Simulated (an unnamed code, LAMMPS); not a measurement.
# Elastic response of a frame of amorphous poly(vinyl chloride) (as short chains C18Cl8H30) from 500 K (112 atoms), part 3 of 4

Aim: relax a frame of amorphous poly(vinyl chloride) (as short chains C18Cl8H30) from 500 K (112 atoms), then change its volume and shape to read moduli from the stress.

unnamed code; Kohn-Sham DFT, PBE+D3(BJ), PAW (set soft_2), plane waves.

The cell: 36 C, 16 Cl and 60 H. The network of contacts between molecules at the start is that of the classical potential that made the cell. Only the Γ point is sampled.

So far. Step 2 (Single point at the start): The r.m.s. force at the start is 0.99 eV/Å. Step 3 (Cell and atoms relaxed): The relaxation converged after 37 steps, with a largest force component of 0.025 eV/Å.

## (4) Single point at the relaxed geometry

One more single point at the end of the walk gives the fuller output and checks the residual forces.

The input, input.yaml:

```yaml
crystal:
  lattice:
    - [10.97684, -0.09729, 0.63607]
    - [-0.09729, 11.42672, -0.15148]
    - [0.63607, -0.15148, 10.30677]
  atoms:
    - { symbol: C, position: [0.84267, 0.15151, 0.20936] }
    - { symbol: C, position: [0.94157, 0.22678, 0.13489] }
    - { symbol: C, position: [0.89342, 0.33661, 0.07991] }
    - { symbol: Cl, position: [0.82811, 0.43382, 0.21433] }
    - { symbol: C, position: [0.99244, 0.40446, 0.99655] }
    - { symbol: C, position: [0.94485, 0.50549, 0.92441] }
    [... 100 atom lines left out ...]
    - { symbol: H, position: [0.10741, 0.726, 0.65778] }
    - { symbol: H, position: [0.17346, 0.78111, 0.50829] }
    - { symbol: H, position: [0.00941, 0.89976, 0.56991] }
    - { symbol: H, position: [0.09003, 0.09832, 0.60737] }
    - { symbol: H, position: [0.20116, 0.0187, 0.5029] }
    - { symbol: H, position: [0.21983, 0.04292, 0.67108] }
kpoints:
  mp_grid: { grid: [1, 1, 1] }
hamiltonian:
  xc: pbe
  dispersion: d3bj
scf:
  occupations: { method: fermi_dirac, width: 0.05 }
output:
  forces: true
  stress: true
  populations: true
  dos:
    method: { smearing: { sigma: 0.1 } }
    de: 0.1
    projected: { site_lists: { C: [C], Cl: [Cl], H: [H] } }
  eigenvalues: true
  write_density: true
  write_potential: true
  volumetric_format: npy
```

The run is started by

```bash
$ dft run input.yaml --threads 4 --pin off --max-ram 8192MiB --backend cpu --events-out ev --progress --plain --runs-dir out
```

Numbers of over 12 decimals in the logs are rounded to 6 here.

Output:

```text
[...]
Crystal: 112 atoms, lattice volume = 1287.817 Å³
Basis set: ecut = 420 eV, 25179 PW (Γ), exchange–correlation on 150×160×144 points (8 copies of the dense FFT grid, shifted against one another)
Bands: 270, of which v1, the nominal top of the filled ones, is band 158 counted from 1 (157 counted from 0)
Symmetry: 1 space group operations
[...]
k-points: 1
[...]
SCF iter   1: F=—  HF=-27287.219136 eV  |F-HF|=—  |Δ(HF+E_count)|=         —  Δρ=3.42e-3  dr2=2.13e-1  ethr=1.77e-3  ⟨swp⟩=6.0  Hψ=1223  notcnv=0  defer=29
[...]
SCF iter   8: F=-27287.193140 eV  HF=-27287.193140 eV  |F-HF|=7.06e-9  |Δ(HF+E_count)|=   3.09e-7  Δρ=1.66e-6  dr2=4.72e-8  ethr=3.16e-11  ⟨swp⟩=19.0  Hψ=2246  notcnv=0
SCF 1 converged in 8 iterations: F = -27287.193140 eV  dr2 = 4.72e-8
[...]
WARN: The input density's exchange-correlation potential varies sharply where the density is thin. Do not read a vacuum level from v_tot or v_xc, or from such a field of the output density. On a cell that repeats whose density bears no net charge and no dipole along the vacuum's axis use v_es (v_loc + v_h of the components); [...]
SCF converged after 8 iterations
Free energy (F): -27287.193140 eV
[...]
Internal energy: -27287.193140 eV  (E = F + TS)
E sigma→0 (E₀):  -27287.193140 eV
Fermi energy:    2.315225 eV
[...]
--- Forces (eV/Å), atoms counted from 1 ---
  atom   1  C      0.00596696    -0.02326850     0.00005956
  atom   2  C      0.00446616     0.00465271    -0.00613421
  atom   3  C      0.00567260     0.00181807     0.00443206
  atom   4  Cl    -0.00207928     0.00310646    -0.00304392
  atom   5  C     -0.01746912     0.00643244     0.00128523
  atom   6  C     -0.00175832    -0.00570261     0.00447952
  atom   7  Cl     0.00740274     0.01641001     0.00320375
  atom   8  C     -0.00462887    -0.00600667     0.00679100
  atom   9  C      0.01094379     0.00520763    -0.00766179
  atom  10  Cl     0.00391513     0.00582634     0.00049754
  atom  11  C     -0.00251149    -0.00137457    -0.00464113
  atom  12  C     -0.01439988    -0.00325340    -0.00302535
  atom  13  Cl    -0.00507846    -0.00516111    -0.00266906
  atom  14  C     -0.00044870     0.00480916     0.00766168
[...]
atom 111  H      0.00192644     0.00260283    -0.00408895
  atom 112  H      0.00385600     0.00120799     0.00158938
  max |Σ_I F_I| component: 2.18e-4 eV/Å
--- Stress (GPa, compression-positive) ---
        0.000134      -0.000057       0.032013
       -0.000057       0.041357      -0.007856
        0.032013      -0.007857       0.007203
  P = ⅓ Tr σ = 0.0162 GPa (0.162 kbar)
--- Band table (eV) ---
[...]
--- Löwdin populations: 112 sites ---
  site symbol       q [e]
     0      C      4.4511
     1      C      4.2621
     2      C      4.0279
[...]
111      H      0.8066
  spilling = 0.009938 (of n_electrons = 316.000000)
```

Run time: 6 s. Hardware: 4 threads of Intel Xeon 6975P-C (Granite Rapids), shared host; peak memory 1.4 GiB.

The program notes that the exchange-correlation potential is rough where the density is thin.

Read from the output:

- free energy: -27287.1931 eV
- free energy per atom: -243.6357 eV/atom
- SCF cycles: 8
- pressure: 0.01623 GPa
- r.m.s. force component: 0.00565 eV/Å
- longest force: 0.0266 eV/Å
- Fermi energy: 2.315 eV
- gap (highest filled to lowest empty level): 5.244 eV
- spilling of the projection: 0.009938

Löwdin charges by element (they lack the spilled electrons, 0.028 e an atom on average):

| element | coordination | atoms | mean charge (e) | spread | least | most |
| --- | --- | --- | --- | --- | --- | --- |
| C | all | 36 | -0.189 | 0.146 | -0.469 | -0.0244 |
| Cl | all | 16 | -0.105 | 0.0155 | -0.134 | -0.0847 |
| H | all | 60 | 0.194 | 0.0092 | 0.172 | 0.221 |

States in the cell by windows of 1 eV, zero at the Fermi level; the larger projections on atomic orbitals stand beside the total:

| from (eV) | to (eV) | total | C p | Cl p | H s |
| --- | --- | --- | --- | --- | --- |
| -10 | -9 | 2.3 | 0.8 | 0.2 | 0.6 |
| -9 | -8 | 22.6 | 14.7 | 2.8 | 3.6 |
| -8 | -7 | 27.1 | 17.6 | 4.0 | 4.1 |
| -7 | -6 | 26.7 | 16.3 | 4.5 | 5.0 |
| -6 | -5 | 37.6 | 20.4 | 8.4 | 8.0 |
| -5 | -4 | 34.5 | 17.0 | 7.8 | 9.3 |
| -4 | -3 | 47.7 | 4.8 | 39.9 | 2.3 |
| -3 | -2 | 15.8 | 2.0 | 13.1 | 0.6 |
| -2 | 2 | 0.0 | 0.0 | 0.0 | 0.0 |
| 2 | 3 | 14.8 | 5.1 | 3.7 | 1.7 |
| 3 | 4 | 21.5 | 6.6 | 5.1 | 3.1 |
| 4 | 5 | 19.4 | 3.3 | 0.6 | 6.2 |

Between -19 and -10 eV lie 102 more states.

The levels nearest the highest filled one (over half full), pooled over k-points and spins:

| level less the highest filled one (eV) | occupation |
| --- | --- |
| -0.297 | 2 |
| -0.268 | 2 |
| -0.168 | 2 |
| -0.113 | 2 |
| -0.0207 | 2 |
| 0 | 2 |
| 5.24 | 0 |
| 5.31 | 0 |
| 5.35 | 0 |
| 5.39 | 0 |
| 5.44 | 0 |
| 5.50 | 0 |

Valence density in the bc plane at fractional x = 0.341, with atoms of Cl and C and H within 0.2 Å of it. It is the smooth field of the valence electrons, not physical close to the nuclei.

Values in e/Å³, 13 rows by 16 columns, each cell a mean:
```
0.0 0.1 0.5 0.8 1.5 1.3 1.5 1.5 0.3 0.0 0.0 0.0 0.1 0.1 0.1 0.0
0.0 0.0 0.0 0.2 1.0 1.2 0.9 1.6 0.5 0.0 0.0 0.1 0.4 1.0 0.4 0.1
0.0 0.0 0.1 0.3 0.5 0.3 0.1 0.3 0.2 0.0 0.0 0.1 0.6 1.3 0.6 0.1
0.0 0.0 0.0 0.2 0.2 0.1 0.0 0.0 0.0 0.1 0.2 0.3 0.4 0.5 0.2 0.0
0.0 0.0 0.0 0.0 0.0 0.0 0.0 0.0 0.0 0.4 1.4 1.5 1.1 1.2 0.7 0.1
0.0 0.0 0.0 0.0 0.1 0.2 0.1 0.0 0.0 0.2 0.9 1.2 0.4 0.5 0.4 0.0
0.0 0.1 0.1 0.1 1.0 1.4 0.6 0.1 0.0 0.0 0.3 0.4 0.1 0.0 0.0 0.0
0.0 0.0 0.0 0.2 1.2 1.3 0.8 0.1 0.1 0.1 0.1 0.0 0.0 0.0 0.0 0.0
0.0 0.1 0.2 0.2 0.3 0.5 0.2 0.1 0.4 0.7 0.2 0.1 0.1 0.1 0.0 0.0
0.0 0.3 1.2 0.4 0.1 0.1 0.0 0.1 0.4 0.7 0.3 0.3 0.2 0.1 0.0 0.0
0.0 0.1 0.3 0.3 0.3 0.4 0.1 0.0 0.1 0.1 0.3 1.2 0.9 0.2 0.0 0.0
0.0 0.0 0.1 0.6 0.6 0.2 0.1 0.0 0.0 0.1 0.6 1.6 1.5 1.0 0.1 0.0
0.0 0.1 0.8 1.7 1.2 0.2 0.3 0.4 0.1 0.1 0.6 0.6 0.3 0.2 0.0 0.0
```
Columns run along b (11.4 Å), rows up along c (10.3 Å). Atoms in or near the plane, at fractional coordinates: Cl at (0.32, 0.44), C at (0.23, 0.02), C at (0.31, 0.91), C at (0.44, 0.94), H at (0.14, 0.26), H at (0.48, 0.85), C at (0.74, 0.13), C at (0.69, 0.62), H at (0.82, 0.09), H at (0.67, 0.05), H at (0.88, 0.61).

Electrostatic potential energy in the bc plane at fractional x = 0.341, with atoms of Cl and C and H within 0.2 Å of it. With pseudopotentials it is smooth inside the atoms' cores, unlike the true potential.

Ten even steps from '_' (-45 eV) to '@' (7 eV), each cell a mean:
```
@@@@@@%%####++--++++++##**..__--%%@@@@@@@@@@@@@@@@@@@@@@@@@@@@@@
@@@@@@@@@@@@@@%%++____--==____::%%@@@@@@@@@@@@@@@@@@@@@@@@@@@@@@
@@@@@@@@@@@@@@%%++____==##==--==##@@@@@@@@@@@@@@@@%%####%%@@@@@@
@@@@@@@@@@@@@@%%##++++%%%%%%##..==%%@@@@@@@@@@@@@@**----**@@@@@@
@@@@@@@@@@@@@@%%%%%%%%@@@@@@@@##%%@@@@@@@@@@@@@@%%**----**@@@@@@
@@@@@@@@@@@@@@@@%%%%@@@@@@@@@@@@@@@@@@@@@@@@@@@@@@%%####%%@@@@@@
@@@@@@@@@@@@@@@@@@@@@@@@@@@@@@@@@@@@@@@@@@@@%%@@%%%%%%%%@@@@@@@@
@@@@@@@@@@@@@@@@@@@@@@@@@@@@@@@@@@@@@@%%%%**==**##**++##%%@@@@@@
@@@@@@@@@@@@@@@@@@@@@@@@@@@@@@@@@@@@@@%%**____::**++++++--##@@@@
@@@@@@@@@@@@@@@@@@@@@@@@@@@@@@@@@@@@@@@@**..__--######++::##@@@@
@@@@@@@@@@@@@@@@@@@@@@@@@@@@@@@@@@@@@@@@%%**++##%%@@@@%%%%@@@@@@
@@@@@@@@@@@@@@@@%%**==++%%@@@@@@@@@@@@@@@@****%%@@@@@@@@@@@@@@@@
@@@@@@@@@@@@@@@@**..____==%%@@@@@@@@@@@@@@%%%%@@@@@@@@@@@@@@@@@@
@@@@@@@@@@@@@@%%++______--%%@@@@@@@@@@@@@@@@@@@@@@@@@@@@@@@@@@@@
@@@@@@@@@@@@@@@@##--::--##@@@@@@@@@@@@@@@@@@@@@@@@@@@@@@@@@@@@@@
@@@@@@@@@@@@@@@@@@%%%%%%@@@@@@@@@@%%%%%%@@@@@@@@@@@@@@@@@@@@@@@@
@@@@@@@@##%%@@@@@@@@@@@@@@@@@@@@@@##**##%%@@@@@@@@@@@@@@@@@@@@@@
@@@@@@##..==%%@@@@@@@@@@@@@@@@@@@@%%####%%@@%%%%@@@@@@@@@@@@@@@@
@@@@@@%%**##%%@@@@@@@@%%@@@@@@@@@@@@@@@@@@%%%%##%%%%@@@@@@@@@@@@
@@@@@@@@@@@@@@%%%%%%%%##%%@@@@@@@@@@@@@@@@%%++::--##@@@@@@@@@@@@
@@@@@@@@@@@@@@%%%%%%%%%%@@@@@@@@@@@@@@@@@@%%::____==**%%@@@@@@@@
@@@@@@@@@@@@##**##%%@@@@@@@@@@@@@@@@@@@@%%**==::--++..++@@@@@@@@
@@@@@@@@@@##::__::##@@@@@@@@@@@@@@@@@@@@##..==##%%%%**%%@@@@@@@@
@@@@@@%%##**______**%%@@%%####%%@@@@@@@@%%##%%@@@@@@@@@@@@@@@@@@
```
Columns run along b (11.4 Å; values clipped at the 3rd and 97th percentile), rows up along c (10.3 Å). Atoms in or near the plane, at fractional coordinates: Cl at (0.32, 0.44), C at (0.23, 0.02), C at (0.31, 0.91), C at (0.44, 0.94), H at (0.14, 0.26), H at (0.48, 0.85), C at (0.74, 0.13), C at (0.69, 0.62), H at (0.82, 0.09), H at (0.67, 0.05), H at (0.88, 0.61).

The highest filled and lowest empty levels differ by 5.24 eV (at Γ alone); a semilocal functional tends to put such gaps too low. In a disordered cell it changes from sample to sample, and tail or defect levels can set it. Mean Löwdin charges: C -0.19, Cl -0.10, H +0.19 e (they miss 0.99 % of the electrons, so they add up to more than the cell's charge). The largest share in the top eV of filled states is Cl p (84 % of the projected weight), and in the lowest eV of empty states C p (39 % of the projected weight).

## (5) Volume -3 %

The relaxed cell is scaled evenly and the atoms are relaxed again; the stress at the end gives one point of P(V).

input.yaml, the sections that differ from step 4:

```yaml
crystal:
  lattice:
    - [10.86596, -0.09631, 0.62964]
    - [-0.09631, 11.31129, -0.14995]
    - [0.62964, -0.14995, 10.20265]
  atoms:
    [... the 112 atom lines of step 4 ...]
output:
  forces: true
  eigenvalues: true
  stress: true
relax:
  f_tol: 0.05
  max_steps: 70
# kpoints, hamiltonian, scf: as in step 4
```

Output:

```text
Warning: output.stress: scf.convergence.dr2_threshold = 1e-7 eV (the SCF's general default) is looser than the 1.08e-8 eV advised for a printed stress (1e-10 eV for each atom of the cell: 112, of which 108 are counted). What an SCF threshold leaves in a stress goes as its square root, and in the free energy as the threshold itself, and one threshold admits the most on a small cell: [...]
[...]
Crystal: 112 atoms, lattice volume = 1249.182 Å³
Basis set: ecut = 420 eV, 24401 PW (Γ), exchange–correlation on 150×160×144 points (8 copies of the dense FFT grid, shifted against one another)
Bands: 270, of which v1, the nominal top of the filled ones, is band 158 counted from 1 (157 counted from 0)
Symmetry: 1 space group operations
[...]
k-points: 1
[...]
SCF iter   1: F=—  HF=-27286.898088 eV  |F-HF|=—  |Δ(HF+E_count)|=         —  Δρ=3.53e-3  dr2=2.17e-1  ethr=1.77e-3  ⟨swp⟩=6.0  Hψ=1208  notcnv=0  defer=28
[...]
SCF iter   5: F=—  HF=-27286.869694 eV  |F-HF|=—  |Δ(HF+E_count)|=   1.30e-4  Δρ=6.12e-5  dr2=6.12e-5  ethr=1.47e-7  ⟨swp⟩=2.0  Hψ=382  notcnv=0  defer=101
SCF iter   6: F=-27286.869711 eV  HF=-27286.869711 eV  |F-HF|=1.27e-7  |Δ(HF+E_count)|=   1.68e-5  Δρ=1.77e-5  dr2=4.43e-6  ethr=1.94e-8  ⟨swp⟩=14.0  Hψ=1555  notcnv=0
SCF 1 converged in 6 iterations: F = -27286.869711 eV  dr2 = 4.43e-6
[...]
relax step   1: F+E_penalty+E_count = -27286.86971111 eV  Δ(F+E_penalty+E_count) = +0.000e0 eV  max|allowed force component| = 3.781e-1 eV/Å  Δτ_max = 0.0000 Å  (6 SCF iters, dr2 threshold 6.25e-5 eV, accepted)
[...]
relax step   2: F+E_penalty+E_count = -27287.12859854 eV  Δ(F+E_penalty+E_count) = -2.589e-1 eV  max|allowed force component| = 1.618e-1 eV/Å  Δτ_max = 0.0555 Å  (6 SCF iters, dr2 threshold 8.93e-6 eV, accepted)
[...]
relax step   3: F+E_penalty+E_count = -27287.16559871 eV  Δ(F+E_penalty+E_count) = -3.700e-2 eV  max|allowed force component| = 7.804e-2 eV/Å  Δτ_max = 0.0823 Å  (8 SCF iters, accepted)
[...]
relax step   4: F+E_penalty+E_count = -27287.17454833 eV  Δ(F+E_penalty+E_count) = -8.950e-3 eV  max|allowed force component| = 4.296e-2 eV/Å  Δτ_max = 0.0578 Å  (8 SCF iters, accepted)
SCF converged after 8 iterations
Free energy (F): -27287.174548 eV
[...]
Internal energy: -27287.174548 eV  (E = F + TS)
E sigma→0 (E₀):  -27287.174548 eV
Fermi energy:    2.514055 eV
[...]
Σ components = -27287.174548   (vs F -27287.174548, Δ=0.00e0)
--- Forces (eV/Å), atoms counted from 1 ---
  atom   1  C     -0.00107291    -0.00283527    -0.00632298
  atom   2  C      0.00035899     0.00636022     0.00614310
  atom   3  C     -0.00776253    -0.00307572     0.00988772
  atom   4  Cl     0.01108737    -0.00491872    -0.00758247
[...]
atom 112  H      0.00005534     0.00039348    -0.00309824
  max |Σ_I F_I| component: 3.46e-5 eV/Å
--- Stress (GPa, compression-positive) ---
        0.190324      -0.005422       0.092918
       -0.005421       0.225790      -0.042557
        0.092918      -0.042557       0.199714
  P = ⅓ Tr σ = 0.2053 GPa (2.053 kbar)
--- Band table (eV) ---
[...]
--- Relaxed structure (4 steps of the walk, 4 accepted, 0 SCFs on fresh bases) ---
  F+E_penalty+E_count = -27287.17454833 eV   max|allowed force component| = 4.296e-2 eV/Å
  atoms:
    - { symbol: C, position: [0.842211, 0.151038, 0.211986] }
    - { symbol: C, position: [0.943283, 0.228651, 0.141104] }
    - { symbol: C, position: [0.894476, 0.338785, 0.084173] }
    - { symbol: Cl, position: [0.824353, 0.436472, 0.218518] }
[...]
- { symbol: H, position: [0.223976, 0.045180, 0.668773] }
```

Run time: 19 s. Hardware: 4 threads; peak memory 1.4 GiB; 68 s of CPU time.

The program notes that the SCF threshold is loose for the stress.

The relaxation converged after 4 steps, 0.305 eV below its start, with a largest force component of 0.043 eV/Å.

Volume -3 %: the energy stands 0.0186 eV above that of the reference, at a pressure of 0.205 GPa.

## (6) Volume +3 %

The relaxed cell is scaled to another volume.

Input and log are left out; they have the form of those shown for this kind of step.

The job ended after 20 s (4 threads of Intel Xeon 6975P-C (Granite Rapids), shared host; peak memory 1.5 GiB).

The relaxation converged after 4 steps, 0.265 eV below its start, with a largest force component of 0.036 eV/Å.

Volume +3 %: the energy stands 0.0175 eV above that of the reference, at a pressure of -0.125 GPa.

## (7) Volume -6 %

The relaxed cell is scaled to another volume.

Input and log are left out; they have the form of those shown for this kind of step.

It took 22 s on 4 threads of Intel Xeon 6975P-C (Granite Rapids), shared host; peak memory 1.3 GiB; 78 s of CPU time.

The relaxation converged after 5 steps, 1.25 eV below its start, with a largest force component of 0.015 eV/Å.

Volume -6 %: the energy stands 0.0957 eV above that of the reference, at a pressure of 0.487 GPa.

## (8) Volume +6 %

The relaxed cell is scaled to another volume.

Input and log are left out; they have the form of those shown for this kind of step.

Elapsed: 23 s, on 4 threads of Intel Xeon 6975P-C (Granite Rapids), shared host; peak memory 1.5 GiB.

The relaxation converged after 5 steps, 1.03 eV below its start, with a largest force component of 0.015 eV/Å.

Volume +6 %: the energy stands 0.0733 eV above that of the reference, at a pressure of -0.282 GPa.

## (9) Volume -10 %

The relaxed cell is scaled to another volume.

input.yaml, the sections that differ from step 5:

```yaml
crystal:
  lattice:
    - [10.59802, -0.09393, 0.61412]
    - [-0.09393, 11.03238, -0.14625]
    - [0.61412, -0.14625, 9.95108]
  atoms:
    [... the 112 atom lines of step 4 ...]
# kpoints, hamiltonian, scf, output, relax: as in step 5
```

Output:

```text
[...]
Crystal: 112 atoms, lattice volume = 1159.036 Å³
Basis set: ecut = 420 eV, 22681 PW (Γ), exchange–correlation on 144×150×144 points (8 copies of the dense FFT grid, shifted against one another)
Bands: 270, of which v1, the nominal top of the filled ones, is band 158 counted from 1 (157 counted from 0)
Symmetry: 1 space group operations
[...]
k-points: 1
[...]
SCF iter   1: F=—  HF=-27283.275682 eV  |F-HF|=—  |Δ(HF+E_count)|=         —  Δρ=3.96e-3  dr2=2.51e-1  ethr=1.77e-3  ⟨swp⟩=6.0  Hψ=1225  notcnv=0  defer=36
[...]
SCF iter   5: F=—  HF=-27283.230713 eV  |F-HF|=—  |Δ(HF+E_count)|=   1.59e-4  Δρ=6.23e-5  dr2=5.81e-5  ethr=1.49e-7  ⟨swp⟩=3.0  Hψ=506  notcnv=0  defer=104
SCF iter   6: F=-27283.230730 eV  HF=-27283.230729 eV  |F-HF|=9.41e-7  |Δ(HF+E_count)|=   1.59e-5  Δρ=1.60e-5  dr2=3.36e-6  ethr=1.84e-8  ⟨swp⟩=14.0  Hψ=1641  notcnv=0
SCF 1 converged in 6 iterations: F = -27283.230730 eV  dr2 = 3.36e-6
[...]
relax step   1: F+E_penalty+E_count = -27283.23072975 eV  Δ(F+E_penalty+E_count) = +0.000e0 eV  max|allowed force component| = 1.409e0 eV/Å  Δτ_max = 0.0000 Å  (6 SCF iters, dr2 threshold 6.25e-5 eV, accepted)
[...]
relax step   2: F+E_penalty+E_count = -27286.33210831 eV  Δ(F+E_penalty+E_count) = -3.101e0 eV  max|allowed force component| = 6.495e-1 eV/Å  Δτ_max = 0.1569 Å  (6 SCF iters, dr2 threshold 1.00e-4 eV, accepted)
[...]
relax step   3: F+E_penalty+E_count = -27286.78574083 eV  Δ(F+E_penalty+E_count) = -4.536e-1 eV  max|allowed force component| = 2.774e-1 eV/Å  Δτ_max = 0.1933 Å  (6 SCF iters, dr2 threshold 2.64e-5 eV, accepted)
relax step   4: F+E_penalty+E_count = -27286.81995933 eV  Δ(F+E_penalty+E_count) = -3.422e-2 eV  max|allowed force component| = 2.385e-1 eV/Å  Δτ_max = 0.2000 Å  (6 SCF iters, dr2 threshold 1.40e-5 eV, accepted)
relax step   5: F+E_penalty+E_count = -27286.86683942 eV  Δ(F+E_penalty+E_count) = -4.688e-2 eV  max|allowed force component| = 6.521e-2 eV/Å  Δτ_max = 0.1347 Å  (6 SCF iters, dr2 threshold 1.04e-5 eV, accepted)
[...]
relax step   6: F+E_penalty+E_count = -27286.87562529 eV  Δ(F+E_penalty+E_count) = -8.786e-3 eV  max|allowed force component| = 1.945e-2 eV/Å  Δτ_max = 0.0882 Å  (8 SCF iters, accepted)
SCF converged after 8 iterations
Free energy (F): -27286.875625 eV
[...]
Internal energy: -27286.875625 eV  (E = F + TS)
E sigma→0 (E₀):  -27286.875625 eV
Fermi energy:    3.065102 eV
[...]
Σ components = -27286.875625   (vs F -27286.875625, Δ=0.00e0)
--- Forces (eV/Å), atoms counted from 1 ---
  atom   1  C     -0.00161875     0.00080873    -0.00390533
  atom   2  C      0.01075440     0.00449801     0.00522093
  atom   3  C      0.00560347     0.00859153     0.00281750
  atom   4  Cl     0.00512012    -0.01725606    -0.01004270
[...]
atom 112  H      0.00198002     0.00291118     0.00290432
  max |Σ_I F_I| component: 4.71e-5 eV/Å
--- Stress (GPa, compression-positive) ---
        0.971201       0.017105       0.160448
        0.017106       1.016204      -0.086196
        0.160448      -0.086196       1.053378
  P = ⅓ Tr σ = 1.0136 GPa (10.136 kbar)
--- Band table (eV) ---
[...]
--- Relaxed structure (6 steps of the walk, 6 accepted, 0 SCFs on fresh bases) ---
  F+E_penalty+E_count = -27286.87562529 eV   max|allowed force component| = 1.945e-2 eV/Å
  atoms:
    - { symbol: C, position: [0.837196, 0.151560, 0.221683] }
    - { symbol: C, position: [0.944028, 0.233409, 0.159618] }
    - { symbol: C, position: [0.896159, 0.344424, 0.095922] }
    - { symbol: Cl, position: [0.817024, 0.445695, 0.228480] }
[...]
- { symbol: H, position: [0.225096, 0.052835, 0.660700] }
```

The job ended after 25 s (4 threads; peak memory 1.3 GiB; 92 s of CPU time).

The relaxation converged after 6 steps, 3.64 eV below its start, with a largest force component of 0.019 eV/Å.

Volume -10 %: the energy stands 0.318 eV above that of the reference, at a pressure of 1.01 GPa.

(Continued in part 4 of 4.)

[Logs are printed without paths, hosts, clocks, repeated set-up lines and the standing remarks that a program may print on its own settings, such as how far it seeks lower states.]

[Hosts, paths, dates, database ids (printed as entryN), source tags and the programs' standing remarks are cut or masked in the printed files.]
